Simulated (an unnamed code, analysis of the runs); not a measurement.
# Scatterers in a linear Al chain, part 3 of 3

Wanted: T(E), conductance and thermopower of the chain with each of a few defects.

unnamed code; DFT PBE, plane waves, PAW; relaxation of a chain's period (the session's first sound run).

So far, transmission at the energy nearest the Fermi level, one spin: step 5 (the open system, 14 atoms) 0.0203; step 8 (the open system, 16 atoms) 0.228.

## Step 10: Transmission between the leads, 14 atoms (continued)

Projected DOS an atom over height of the atomic layer and energy from the Fermi level. Layers: Al Al Al Al Al Al Al Al Al Al Al Al Al Al (hydrogen named only where alone); broadened by a Gaussian of 0.15 eV, since few k-points sample the long cell.

Values in states/eV, 22 rows by 14 columns, each cell a mean:
```
0.87 0.84 0.88 0.84 0.89 0.84 0.87 0.93 0.87 0.84 0.89 0.84 0.88 0.84
0.98 0.89 0.97 0.87 0.94 0.83 0.90 0.89 0.90 0.83 0.94 0.87 0.97 0.89
0.99 1.07 0.99 1.03 1.01 0.97 1.02 0.98 1.02 0.97 1.01 1.03 0.99 1.07
0.91 0.91 0.88 0.96 0.86 0.95 0.93 0.89 0.93 0.95 0.86 0.96 0.88 0.91
0.98 0.94 0.98 0.97 0.93 1.03 0.96 0.99 0.96 1.03 0.93 0.97 0.98 0.94
1.18 1.22 1.22 1.18 1.22 1.25 1.21 1.25 1.21 1.25 1.22 1.18 1.22 1.22
1.80 1.79 1.78 1.80 1.82 1.83 1.81 1.84 1.81 1.83 1.82 1.80 1.78 1.79
1.68 1.69 1.69 1.69 1.68 1.68 1.66 1.65 1.66 1.68 1.68 1.69 1.69 1.69
0.35 0.35 0.35 0.34 0.34 0.33 0.33 0.32 0.33 0.33 0.34 0.34 0.35 0.35
0.01 0.01 0.01 0.01 0.01 0.01 0.01 0.01 0.01 0.01 0.01 0.01 0.01 0.01
0.11 0.11 0.12 0.12 0.13 0.13 0.14 0.14 0.14 0.13 0.13 0.12 0.12 0.11
0.30 0.30 0.31 0.33 0.35 0.36 0.39 0.41 0.39 0.36 0.35 0.33 0.31 0.30
0.33 0.32 0.31 0.30 0.29 0.29 0.30 0.31 0.30 0.29 0.29 0.30 0.31 0.32
0.31 0.30 0.27 0.23 0.22 0.23 0.25 0.27 0.25 0.23 0.22 0.23 0.27 0.30
0.23 0.23 0.24 0.24 0.23 0.22 0.23 0.23 0.23 0.22 0.23 0.24 0.24 0.23
0.20 0.22 0.25 0.27 0.25 0.22 0.22 0.23 0.22 0.22 0.25 0.27 0.25 0.22
0.21 0.22 0.24 0.24 0.23 0.21 0.23 0.24 0.23 0.21 0.23 0.24 0.24 0.22
0.26 0.24 0.21 0.22 0.25 0.25 0.23 0.22 0.23 0.25 0.25 0.22 0.21 0.24
0.26 0.24 0.22 0.24 0.26 0.23 0.23 0.25 0.23 0.23 0.26 0.24 0.22 0.24
0.23 0.24 0.25 0.23 0.24 0.25 0.24 0.24 0.24 0.25 0.24 0.23 0.25 0.24
0.24 0.26 0.26 0.24 0.25 0.26 0.26 0.25 0.26 0.26 0.25 0.24 0.26 0.26
0.25 0.25 0.26 0.25 0.25 0.26 0.26 0.25 0.26 0.26 0.25 0.25 0.26 0.25
```
Columns: height of the atomic layer (Å) from 0 to 31.4; rows upwards: energy from the Fermi level (eV) from -3.98 to 1.47.

The conductance is 1.99 G₀, with 2 channels a spin open in the lead. The lead's Hamiltonian steps by 0.6 meV, which the program lets pass, though it counts in the error estimate.

## Step 11: Conductance and thermopower from T(E), 14 atoms

This step: Landauer integrals over the computed T(E), interpolated linearly between its energies (analysis of the runs above).

Numbers from this step:

| Property | Result |
| --- | --- |
| conductance at 300 K, interpolated from T(E) | 1.988 G₀ |
| thermopower at 300 K | 0.02307 μV/K |
| Lorenz number over L0 | 0.9992 |

T(E) held rigid; rough near sharp steps of T(E). Table of conductance at 300 K by shift of the leads' level:

shift of the leads' level (eV), log10 conductance at 300 K (G₀) and a bar from the least value:
```
    -1.65        0.0 ######################
    -1.55        0.0 ######################
    -1.45        0.0 ######################
    -1.40        0.0 ######################
    -1.30       -0.2 ###################
    -1.20       -1.4 
    -0.45       -1.0 ######
    -0.35        0.1 #########################
    -0.25        0.3 ###########################
    -0.20        0.3 ###########################
    -0.10        0.3 ###########################
     0.00        0.3 ###########################
     0.10        0.3 ###########################
     0.20        0.3 ###########################
     0.30        0.3 ###########################
     0.35        0.3 ###########################
     0.45        0.3 ###########################
     0.55        0.3 ###########################
     0.65        0.3 ###########################
     0.75        0.3 ###########################
     0.85        0.4 #############################
     0.90        0.4 #############################
     1.00        0.5 ##############################
     1.10        0.5 ##############################
     1.20        0.5 ##############################
     1.30        0.5 ##############################
     1.40        0.5 ##############################
     1.45        0.5 ##############################
     1.55        0.5 ##############################
     1.65        0.5 ##############################
```

T(E) held rigid; rough near sharp steps of T(E). The thermopower at 300 K by shift of the leads' level:

shift of the leads' level (eV), thermopower at 300 K (μV/K) and a bar from the least value:
```
    -1.65          0 ###############
    -1.55          0 ###############
    -1.45          2 ###############
    -1.40          7 ###############
    -1.30         85 ##################
    -1.20        353 ##############################
    -0.45       -336 
    -0.35        -75 ###########
    -0.25         -5 ##############
    -0.20         -1 ###############
    -0.10          0 ###############
     0.00          0 ###############
     0.10          0 ###############
     0.20          0 ###############
     0.30          0 ###############
     0.35          0 ###############
     0.45          0 ###############
     0.55          0 ###############
     0.65          1 ###############
     0.75        -11 ##############
     0.85        -13 ##############
     0.90         -7 ##############
     1.00         -2 ###############
     1.10         -1 ###############
     1.20         -1 ###############
     1.30          0 ###############
     1.40          0 ###############
     1.45          0 ###############
     1.55          0 ###############
     1.65          0 ###############
```

The two levels move by half the bias each and T(E) is held rigid. Table of current from the zero-bias T(E) by bias:

```csv
bias (V),current from the zero-bias T(E) (μA)
0.000,0
0.100,15.4
0.200,30.8
0.300,46.2
0.400,61.6
0.500,76.9
0.600,92.0
0.700,106
0.800,117
0.900,126
1.000,134
1.100,141
1.200,149
1.300,157
1.400,164
1.500,172
1.600,180
1.700,189
1.800,199
1.900,210
2.000,221
```

The thermopower is 0.0231 μV/K. The Lorenz ratio is 1.00, where the Wiedemann-Franz law gives 1. Moving the level by up to 0.1 eV either way gives -0.071 to 0.062 μV/K.

## Step 12: Summary of results

```
conductance of the perfect wire                     : 2.00 G₀
conductance, two Al replaced by Li, 2 periods apart : 0.0213 G₀
thermopower, two Al replaced by Li, 2 periods apart : -47.1 μV/K
conductance, HH set into the chain                  : 0.221 G₀
thermopower, HH set into the chain                  : -4.65 μV/K
conductance, one atom moved sideways, not relaxed   : 1.99 G₀
thermopower, one atom moved sideways, not relaxed   : 0.0231 μV/K
```

What this shows: The lowest conductance comes with two Al replaced by Li, 2 periods apart (0.0213 G₀) and the highest with one atom moved sideways, not relaxed (1.99 G₀). With two Al replaced by Li, 2 periods apart, 1 % of the conductance of that run's own lead (2.00 G₀) is left, so it blocks most of the current. With HH set into the chain, 11 % of the conductance of that run's own lead (2.00 G₀) is left, so it blocks most of the current. With one atom moved sideways, not relaxed, 99 % of the conductance of that run's own lead (2.00 G₀) is left, so it scatters little at the Fermi level. Transport is coherent and elastic here: the atoms are frozen, so scattering by vibrations plays no part. The free region is short: held atoms still bear up to 0.7 eV/Å after a relaxation, and in that cell it isn't centred on the defect. One term of the program's error estimate for a conductance, of a junction or of the perfect wire, reaches 29 % in this session. The lead's cell of one atom keeps the chain straight and evenly spaced; a zigzag or dimerised form may lie lower.

Wall times in the study that this comes from, which may hold more runs than are used here (unnamed code, cutoff 420 eV), all on 4 threads of Arm Neoverse V1, shared host:

| run | level | formula | atoms | k-mesh | wall time |
| --- | --- | --- | --- | --- | --- |
| cell relaxation | PBE, spin-polarised | Al | 1 | 1×1×36 | 4.6 s |
| SCF and transmission | PBE | Al | 1 | 1×1×34 | 5.2 s |
| relaxation of atoms | PBE | LiAl6 | 14 | 1×1×2 | 11 s |
| SCF, transmission and DOS | PBE | LiAl6 | 14 | 1×1×4 | 23 s |
| relaxation of atoms | PBE | Al7H | 16 | 1×1×2 | 18 s |
| SCF, transmission and DOS | PBE | Al7H | 16 | 1×1×4 | 22 s |
| SCF, transmission and DOS | PBE | Al | 14 | 1×1×4 | 18 s |

[Logs are printed without paths, hosts, clocks, repeated set-up lines and the standing remarks that a program may print on its own settings, such as how far it seeks lower states.]

[Hosts, paths, dates, database ids (printed as entryN), source tags and the programs' standing remarks are cut or masked in the printed files.]
